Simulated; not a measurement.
# AlGaAs2 (zincblende [001] superlattice): the gap up the ladder of methods

Wanted: a ladder of band gaps for AlGaAs2 (zincblende [001] superlattice), from density functionals to G0W0.

Method: density functionals, hybrids and G0W0, plane waves, PAW.

This is a report of a sequence of runs, with most program output left out.

## Step 1: Starting point

The cell holds 24 atoms: 6 Ga, 12 As and 6 Al. Its edges and angles: a = 4.012 Å, b = 4.012 Å, c = 33.928 Å, α = 90.0°, β = 90.0°, γ = 90.0°. It derives from GaAs. Regions: GaAs, 12 atoms (6 Ga and 6 As); AlAs, 12 atoms (6 Al and 6 As). The structure's axis is c.

The structure was relaxed with PBEsol. The runs that relaxed it are not among those shown. The default PAW set here is soft_2. Its files were made with PBE.

## Step 2: PBEsol on the 6×6×2 mesh

Levels along a band path and on the mesh show where this functional puts the band edges.

This step: DFT, PBEsol, plane waves, PAW.

Input file input.yaml:

```yaml
crystal:
  lattice:
    - [4.0116188033, 0.0, 0.0]
    - [0.0, 4.011633676, 0.0]
    - [0.0, 0.0, 33.9277027483]
  atoms:
    - { symbol: Ga, position: [0.0, 0.0, 0.0211749876] }
    - { symbol: As, position: [0.5, 0.0, 0.0627182764] }
    - { symbol: Ga, position: [0.5, 0.5, 0.1042460559] }
    - { symbol: As, position: [0.0, 0.5, 0.1457872286] }
    - { symbol: Ga, position: [0.0, 0.0, 0.187333534] }
    - { symbol: As, position: [0.5, 0.0, 0.2288788013] }
    - { symbol: Ga, position: [0.5, 0.5, 0.270423839] }
    - { symbol: As, position: [0.0, 0.5, 0.3119703057] }
    - { symbol: Ga, position: [0.0, 0.0, 0.3535113197] }
    - { symbol: As, position: [0.5, 0.0, 0.3950395134] }
    - { symbol: Ga, position: [0.5, 0.5, 0.4365828825] }
    - { symbol: As, position: [0.0, 0.5, 0.4782742975] }
    - { symbol: Al, position: [0.0, 0.0, 0.5199271283] }
    - { symbol: As, position: [0.5, 0.0, 0.5617091326] }
    - { symbol: Al, position: [0.5, 0.5, 0.603501562] }
    - { symbol: As, position: [0.0, 0.5, 0.6452984153] }
    - { symbol: Al, position: [0.0, 0.0, 0.6870879323] }
    - { symbol: As, position: [0.5, 0.0, 0.7288794014] }
    - { symbol: Al, position: [0.5, 0.5, 0.7706706768] }
    - { symbol: As, position: [0.0, 0.5, 0.8124604153] }
    - { symbol: Al, position: [0.0, 0.0, 0.8542570572] }
    - { symbol: As, position: [0.5, 0.0, 0.8960495688] }
    - { symbol: Al, position: [0.5, 0.5, 0.9378311232] }
    - { symbol: As, position: [0.0, 0.5, 0.9794839008] }
kpoints:
  mp_grid: { grid: [6, 6, 2] }
  band_path:
    path:
      - [[0.0, 0.0, 0.0], [0.5, 0.0, 0.0], [0.5, 0.5, 0.0], [0.0, 0.5, 0.0], [0.0, 0.0, 0.0], [0.0, 0.0, 0.5], [0.5, 0.0, 0.5], [0.5, 0.5, 0.5], [0.0, 0.5, 0.5], [0.0, 0.0, 0.5]]
      - [[0.5, 0.0, 0.0], [0.5, 0.0, 0.5]]
      - [[0.0, 0.5, 0.0], [0.0, 0.5, 0.5]]
      - [[0.5, 0.5, 0.0], [0.5, 0.5, 0.5]]
    npoints: 10
hamiltonian:
  xc: pbesol
scf:
  occupations: { method: fermi_dirac, width: 0.02 }
  n_extra_bands: 12
output:
  eigenvalues: true
  forces: true
  stress: true
  write_density: true
  write_potential: true
  elf: true
  volumetric_format: npy
```

Command:

```sh
> dft run input.yaml --threads 3 --pin off --max-ram 92160MiB --backend cuda --events-out ev --progress --plain --runs-dir out --devices 1 --max-vram 13GiB  # rebuilt from the run's record
```

It took 21 s on 1 × NVIDIA H100 80GB HBM3 (shared by 6 runs) with 3 threads of AMD EPYC 7R13 (Zen 3), shared host; peak memory 1.7 GiB; 48 s of CPU time.

This step gave:

| Item | Value |
| --- | --- |
| pressure | 0.007369 GPa |
| filled bands | 138 |
| gap | 0.9400 eV |
| valence top at | Γ |
| conduction bottom at | Γ |
| least direct gap | 0.9400 eV |

Over mesh and path the gap is 0.940 eV, direct, at k = Γ. The program's warnings for this run: structure snapped to symmetry.

## Step 3: PBEsol+SOC on the 6×6×2 mesh

This run has two-component orbitals with spin-orbit coupling.

This step: DFT, PBEsol with spin-orbit coupling, plane waves, PAW.

input.yaml, as its differences from that of step 2:

```diff
@@ -34,7 +34,11 @@
     path:
-      - [[0.0, 0.0, 0.0], [0.5, 0.0, 0.0], [0.5, 0.5, 0.0], [0.0, 0.5, 0.0], [0.0, 0.0, 0.0], [0.0, 0.0, 0.5], [0.5, 0.0, 0.5], [0.5, 0.5, 0.5], [0.0, 0.5, 0.5], [0.0, 0.0, 0.5]]
-      - [[0.5, 0.0, 0.0], [0.5, 0.0, 0.5]]
-      - [[0.0, 0.5, 0.0], [0.0, 0.5, 0.5]]
-      - [[0.5, 0.5, 0.0], [0.5, 0.5, 0.5]]
-    npoints: 10
+      - [0.0, 0.0, 0.0]
+      - [0.5, 0.0, 0.0]
+      - [0.5, 0.5, 0.0]
+      - [0.0, 0.5, 0.0]
+      - [0.0, 0.0, 0.5]
+      - [0.5, 0.0, 0.5]
+      - [0.5, 0.5, 0.5]
+      - [0.0, 0.5, 0.5]
+    npoints: 1
 hamiltonian:
@@ -43,3 +47,6 @@
   occupations: { method: fermi_dirac, width: 0.02 }
-  n_extra_bands: 12
+  n_extra_bands: 24
+magnetization:
+  noncollinear: true
+  spin_orbit: true
 output:
```

Wall time 27 s (1 × NVIDIA H100 80GB HBM3 (shared by 6 runs) with 3 threads); peak memory 4 GiB; 39 s of CPU time.

Numbers from this step:

```
pressure             : 0.002523 GPa
gap                  : 0.8373 eV
valence top at       : Γ
conduction bottom at : Γ
least direct gap     : 0.8373 eV
```

Over mesh and listed points the gap is 0.837 eV, direct, at k = Γ. PBEsol+SOC against PBEsol: 0.837 − 0.940 = −0.103 eV, with the same mesh, set of files (read in its fully relativistic form for the spin-orbit run) and cutoff, and both edges at the same k points. The spin-orbit run sees mesh and listed points alone, so its gap is an upper bound: the coupling can move an edge off these points, the more so as this crystal has no centre of inversion, and the change over the zone, its sign included where it is small, is not known. The program's warnings for this run: structure snapped to symmetry.

## Step 4: HSE06 on the 4×4×1 mesh

HSE06 mixes in a quarter of exact exchange at short range.

This step: DFT, HSE06, plane waves, PAW.

input.yaml, as its differences from that of step 3:

```diff
@@ -31,3 +31,3 @@
 kpoints:
-  mp_grid: { grid: [6, 6, 2] }
+  mp_grid: { grid: [4, 4, 1] }
   band_path:
@@ -44,16 +44,7 @@
 hamiltonian:
-  xc: pbesol
+  xc: hse06
 scf:
-  occupations: { method: fermi_dirac, width: 0.02 }
-  n_extra_bands: 24
-magnetization:
-  noncollinear: true
-  spin_orbit: true
+  occupations: { method: fixed }
+  n_extra_bands: 12
 output:
   eigenvalues: true
-  forces: true
-  stress: true
-  write_density: true
-  write_potential: true
-  elf: true
-  volumetric_format: npy
```

Wall time 2.6 min (1 × NVIDIA H100 80GB HBM3 (shared by 6 runs) with 3 threads); peak memory 2.6 GiB.

This step gave:

| Item | Value |
| --- | --- |
| gap | 1.795 eV |
| valence top at | Γ |
| conduction bottom at | Γ |
| least direct gap | 1.795 eV |
| exact-exchange fraction | 0.25 |

Over mesh and listed points the gap is 1.795 eV, direct, at k = Γ. HSE06 against PBEsol: 1.795 − 0.940 = +0.855 eV. The runs also differ in mesh (6×6×2 and 4×4×1), so how much of this comes from the functional alone is not known. The program's warnings for this run: structure snapped to symmetry.

## Step 5: G0W0@PBEsol, 4×4×1 mesh, 1629 empty bands, screening to 120 eV

G0W0 replaces the xc potential by a self-energy built once from the orbitals of the start. Levels are corrected in the window of bands that the input names, at points of the mesh.

This step: G0W0 on PBEsol, plane waves, PAW.

input.yaml, as its differences from that of step 4:

```diff
@@ -32,19 +32,11 @@
   mp_grid: { grid: [4, 4, 1] }
-  band_path:
-    path:
-      - [0.0, 0.0, 0.0]
-      - [0.5, 0.0, 0.0]
-      - [0.5, 0.5, 0.0]
-      - [0.0, 0.5, 0.0]
-      - [0.0, 0.0, 0.5]
-      - [0.5, 0.0, 0.5]
-      - [0.5, 0.5, 0.5]
-      - [0.0, 0.5, 0.5]
-    npoints: 1
 hamiltonian:
-  xc: hse06
+  xc: pbesol
 scf:
   occupations: { method: fixed }
-  n_extra_bands: 12
-output:
-  eigenvalues: true
+gw:
+  n_empty_bands: 1629
+  ecut_chi: 120.0
+  qp_bands: [v4, c4]
+  qp_kpoints: band_edges
+  screening: { model: contour_deformation }
```

Run time: 2.9 min. Hardware: 1 × NVIDIA H100 80GB HBM3 (shared by 6 runs) with 3 threads; peak memory 6.1 GiB; 4.5 min of CPU time.

This step gave:

```yaml
bands_summed: 1767
rpa_eps_infinity_on_this_mesh_eigenvalues: 13.75, 18.91, 18.91
plane_waves_in_the_screening_matrix: 1609
g0w0_gap_over_the_corrected_points: 1.663 eV
k_of_the_valence_top: 0, 0, 0
k_of_the_conduction_bottom: 0, 0, 0
starting_gap_on_the_mesh: 0.9283 eV
z_at_the_valence_top: 0.7635
z_at_the_conduction_bottom: 0.7788
least_direct_g0w0_gap_over_the_corrected_points: 1.663 eV
```

Over 4 of 6 irreducible mesh points the G0W0 gap is 1.663 eV, direct, at k = Γ. The PBEsol gap of this run on the mesh is 0.928 eV. Other states bound it: the two that bound the G0W0 gap lie 1.064 eV apart in PBEsol, so state for state the correction is 1.663 − 1.064 = +0.599 eV, while gap against gap it is 1.663 − 0.928 = +0.735 eV. The program's warnings for this run: structure snapped to symmetry.

## Step 6: The ladder

Each gap is the least one over the points named; times are wall times on shared hosts, not benchmarks. A G0W0 time includes the run's own self-consistent start. Runs with listed points see these and the mesh alone, so an edge that moves elsewhere is missed. Rows marked * are further runs, not shown as steps, whose inputs differ from the G0W0 step on the same start in the columns given; solver thresholds can differ too.

| level | mesh | files, cutoff | bands summed, screening | points | gap (eV) | valence top | conduction bottom | least direct gap (eV) | time |
| --- | --- | --- | --- | --- | --- | --- | --- | --- | --- |
| PBEsol | 6×6×2 | soft_2 PAW, 420 eV | - | mesh and path | 0.940 | Γ | Γ | 0.940 | 21 s |
| PBEsol+SOC | 6×6×2 | soft_2 PAW, 420 eV | - | mesh and listed points | 0.837 | Γ | Γ | 0.837 | 27 s |
| HSE06 | 4×4×1 | soft_2 PAW, 420 eV | - | mesh and listed points | 1.795 | Γ | Γ | 1.795 | 2.6 min |
| G0W0@PBEsol* | 4×4×1 | soft_2 PAW, 420 eV | 550, 48 eV | 4 of 6 irreducible mesh points | 1.404 | Γ | Γ | 1.404 | 41 s |
| G0W0@PBEsol | 4×4×1 | soft_2 PAW, 420 eV | 1767, 120 eV | 4 of 6 irreducible mesh points | 1.663 | Γ | Γ | 1.663 | 2.9 min |

## Step 7: Results

```yaml
pbesol_over_mesh_and_path: 0.940 eV
pbesol_soc_over_mesh_and_listed_points: 0.837 eV
hse06_over_mesh_and_listed_points: 1.795 eV
g0w0_pbesol_1767_bands_4x4x1_over_4_of_6_irreducible_mesh_points: 1.663 eV
known_limits: finite bands, screening cutoff and k mesh; no spin-orbit coupling in G0W0; d shells not analysed
```

What this shows: The rows run from 0.837 eV (PBEsol+SOC) to 1.795 eV (HSE06). They differ in mesh, bands and screening cutoff of G0W0 and the points over which the gap was sought as well as in level, so only pairs that share these are like for like. PBEsol+SOC against PBEsol: 0.837 − 0.940 = −0.103 eV, with the same mesh, set of files (read in its fully relativistic form for the spin-orbit run) and cutoff, and both edges at the same k points. The spin-orbit run sees mesh and listed points alone, so its gap is an upper bound: the coupling can move an edge off these points, the more so as this crystal has no centre of inversion, and the change over the zone, its sign included where it is small, is not known. G0W0@PBEsol (1767 bands, 4×4×1) moves the gap of its own start on the mesh by 1.663 − 0.928 = +0.735 eV, with other states at the edges (they lie 1.064 eV apart at the start). Both edges that PBEsol shows over mesh and path lie at k points where levels were corrected. Levels at other points were not corrected, so a lower G0W0 gap elsewhere in the zone is not ruled out. What spin-orbit coupling does to the G0W0 levels was not computed, so no sum with the G0W0 gap is formed. For G0W0@PBEsol: from 550 bands and 48 eV to 1767 bands and 120 eV the gap moves by 1.663 − 1.404 = +0.259 eV; bands and screening cutoff rise together, so their parts are not told apart. Two runs can't test a law of convergence, so the limit is not known. For G0W0@PBEsol (1767 bands, 4×4×1): the program's warnings for this run: structure snapped to symmetry. For the further run with 550 bands on the 4×4×1 mesh, the program warns: structure snapped to symmetry. The G0W0 runs are scalar-relativistic. One-shot GW is known to converge slowly in bands for compounds with shallow d shells. The cell holds Ga; the filling of the d shell and its place against the gap were not analysed here. No pair of G0W0 runs that differ in the mesh alone is shown (4×4×1 is a supercell whose nearest images lie 16 Å apart), so the error from the mesh is not known here. G0W0 is shown with one set of atomic data (soft_2 PAW), so the error from the files is not known here.

[Paths, hosts, dates, memory and timing lines, banners, echoed tables and standing remarks are left out of the program output.]

[Logs are printed without paths, hosts, clocks, repeated set-up lines and the standing remarks that a program may print on its own settings, such as how far it seeks lower states.]

[Runs of the session that timed out or met a known fault of the program may be left out.]

[Cells called generated may have been cut or substituted from an entry of the Crystallography Open Database or the Materials Project.]

[Hosts, paths, dates, database ids (printed as entryN), source tags and the programs' standing remarks are cut or masked in the printed files.]

[Where an RPA ε∞ is given, it is that of the G0W0 mesh and is not shown converged in it. Names of k-points follow the symmetry that the program found, which can be lower than the space group named. Band edges on a path are those of the sampled points; other points can move an edge, and change direct to indirect where valleys lie close.]

[Hybrid gaps are those of their k-mesh and are not shown converged in it.]
